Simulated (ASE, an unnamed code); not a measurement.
# Settings and their price: Σ5 (310)[001] symmetric tilt boundary in a Al2Pt-Al2Au solid solution (120 atoms)

The cell holds 120 atoms: 33 Pt, 80 Al and 7 Au. Its edges and angles: a = 5.927 Å, b = 9.371 Å, c = 38.223 Å, α = 90.0°, β = 90.0°, γ = 90.0°. It derives from Al2Pt and Al2Au. Fluorite-type Al2Pt lattice (a = 5.9266 Å, the value set for the mixture); two grains mirrored in (310), tilt axis [001], misorientation 36.87 deg; 1 x 1 boundary periods, 2 lattice periods a grain, two boundaries a cell, upper grain shifted by [0.5, 0] of the boundary cell and opened by 0.37 Å, no atom removed; 7 of 40 Pt sites given to Au at random (lattice constant by Vegard's rule between Al2Pt and Al2Au); not relaxed, displaced by a Gaussian of 0.02 Å. Regions: lower grain, 60 atoms (18 Pt, 40 Al and 2 Au); upper grain, 60 atoms (15 Pt, 40 Al and 5 Au).

Geometry: as built.

Reference run: Kohn-Sham DFT, PBE, PAW (set soft_2, large core), plane waves (unnamed code), cutoff 420 eV, k-mesh 3×2×1, fermi-dirac smearing of 0.1 eV.

```
r.m.s. force component                           : 0.6376 eV/Å
pressure                                         : 1.936 GPa
spacing of highest filled and lowest empty level : 0.0188 eV
SCF cycles                                       : 11
time                                             : 10 min on 4 threads of Arm Neoverse V2, shared host
```

**Question.** The same geometry is run again with each of these changes. How far do the results move, and how long does each run take?
- accuracy high
- cutoff 350 eV
- Γ point alone

Differences are against the plane-wave reference (Kohn-Sham DFT, PBE, PAW (set soft_2, large core), plane waves), whose r.m.s. force component is 0.638 eV/Å. Energies are set beside the reference only for runs with its functional, potentials and electron count. The program adds a Pulay correction for the finite basis to its stress, so pressure follows the cutoff otherwise than in a code without one. Times are for 4 threads of Arm Neoverse V2, shared host. The reference's time includes grids, which some other runs skip.

```tsv
run	Δ force, r.m.s. (meV/Å)	share of r.m.s. force (%)	Δ energy (meV/atom)	Δ pressure (GPa)	cycles	time	host memory (GiB)
reference	-	-	-	-	11	10 min	6.4
accuracy high	0.007	0.0011	0	0	13	12 min	6.6
cutoff 350 eV	1.25	0.196	7.07	0.0528	11	6.6 min	5.8
Γ point alone	127	20.0	-69.1	-0.430	12	60 s	3.2
```

Among numerical settings the force difference runs from 0.007 meV/Å (accuracy high) to 127 meV/Å (Γ point alone). The cell is under 6 Å thick along one periodic direction, so every atom has periodic images of itself close by, which move with it and show among its neighbours and in g(r). The electron count is odd and the run has no spin polarisation.

[Logs are printed without paths, hosts, clocks, repeated set-up lines and the standing remarks that a program may print on its own settings, such as how far it seeks lower states.]

[Hosts, paths, dates, database ids (printed as entryN), source tags and the programs' standing remarks are cut or masked in the printed files.]
